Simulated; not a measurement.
# BiN (model cell, started as rocksalt type), mode at q = (0, -0.5, -0.5) of 144.4i cm⁻¹, pattern of space group no. 11: energy from the parent against largest atomic shift, fitted and tested on a withheld row

System: BiN (model cell, started as rocksalt type), mode at q = (0, -0.5, -0.5) of 144.4i cm⁻¹, pattern of space group no. 11, 2 Bi and 2 N in the cell. Cell as run: a = 3.593, b = 3.593, c = 5.082 Å, angles 90.0, 90.0, 90.0°, 4 atoms. From the study “BiN (model cell, started as rocksalt type): following an unstable mode”.

Method: DFT PBEsol, scalar-relativistic, plane waves, PAW. Settings shared by all rows: cutoff 420 eV, Gaussian occupations, smearing width 0.02 eV. Each path keeps the symmetry of its pattern, so a lower phase may lie along a pattern not tried. Spin-orbit coupling is left out, which can matter for the heavy elements here. The starting cell was built on a prototype and not taken from a measurement, so the phase need not exist.

Computed values, one withheld:

| largest atomic shift (Å) | energy from the parent (meV/atom) |
| --- | --- |
| 0 | 0.00 |
| 0.04 | -0.94 |
| 0.08 | ? |
| 0.14 | -7.86 |
| 0.22 | -14.26 |
| 0.32 | -15.17 |
| 0.45 | 26.01 |

What energy from the parent should the row at largest atomic shift = 0.08 Å hold? Fit a suitable law to the other rows.

**Law.** Measured from the parent, where it is zero, the energy is expanded in even powers of the amplitude, as for a mode whose two signs are alike. In symbols, E = c2 u² + c4 u⁴ + c6 u⁶, with energy from the parent in meV/atom.

**Fit.** Least squares on 5 rows gives c2 = -439.904, c4 = 2906.79 and c6 = -495.179.

| largest atomic shift (Å) | computed | fit | computed − fit |
| --- | --- | --- | --- |
| 0.04 | -0.94 | -0.696 | -0.244 |
| 0.14 | -7.86 | -7.509 | -0.351 |
| 0.22 | -14.26 | -14.538 | 0.278 |
| 0.32 | -15.17 | -15.098 | -0.072 |
| 0.45 | 26.01 | 26.004 | 0.006 |

The quadratic term is negative, so the parent is unstable along this mode; the fit's minimum lies at u = 0.278 Å, 16.9 meV/atom down.

**Prediction.** At largest atomic shift = 0.08 Å the law predicts -2.696 meV/atom. The computed value is -3.18 meV/atom, 0.484 below the prediction. The row lies between fitted rows, so this is an interpolation. The miss is 2.1 times the rms residual of the fit, 0.230.

So the prediction fails: the law follows the fitted rows but not this one.

Wall times in the study that this comes from, which may hold more runs than are used here (PBEsol, BiN, cutoff 420 eV), all on 4 threads of Arm Neoverse V1, shared host:

| run | atoms | k-mesh | q-mesh | runs | wall time |
| --- | --- | --- | --- | --- | --- |
| SCF | 2 | 6×6×6 | – | 1 | 0.9 s |
| cell relaxation | 2 | 8×8×8 | – | 1 | 1.9 s |
| cell relaxation | 2 | 10×10×10 | – | 2 | 2 to 5.9 s each |
| cell relaxation | 2 | 12×12×12 | – | 6 | 3.2 to 37 s each |
| DFPT phonons | 2 | 12×12×12 | – | 3 | 6.1 to 92 s each |
| DFPT phonons | 2 | 12×12×12 | 4×4×4 | 1 | 3.6 min |
| SCF | 2 | 12×12×12 | – | 22 | 0.68 to 3.1 s each |
| DFPT phonons and Raman tensors | 2 | 10×10×10 | – | 1 | 6.4 min |
| SCF | 4 | 10×10×6 | – | 21 | 1.9 to 4.9 s each |
| cell relaxation | 4 | 10×10×6 | – | 2 | 37 s to 2 min each |
| cell relaxation | 4 | 8×8×6 | – | 2 | 19 s each |
| DFPT phonons | 4 | 8×8×6 | – | 2 | 28 to 34 s each |

[Hosts, paths, dates, database ids (printed as entryN), source tags and the programs' standing remarks are cut or masked in the printed files.]
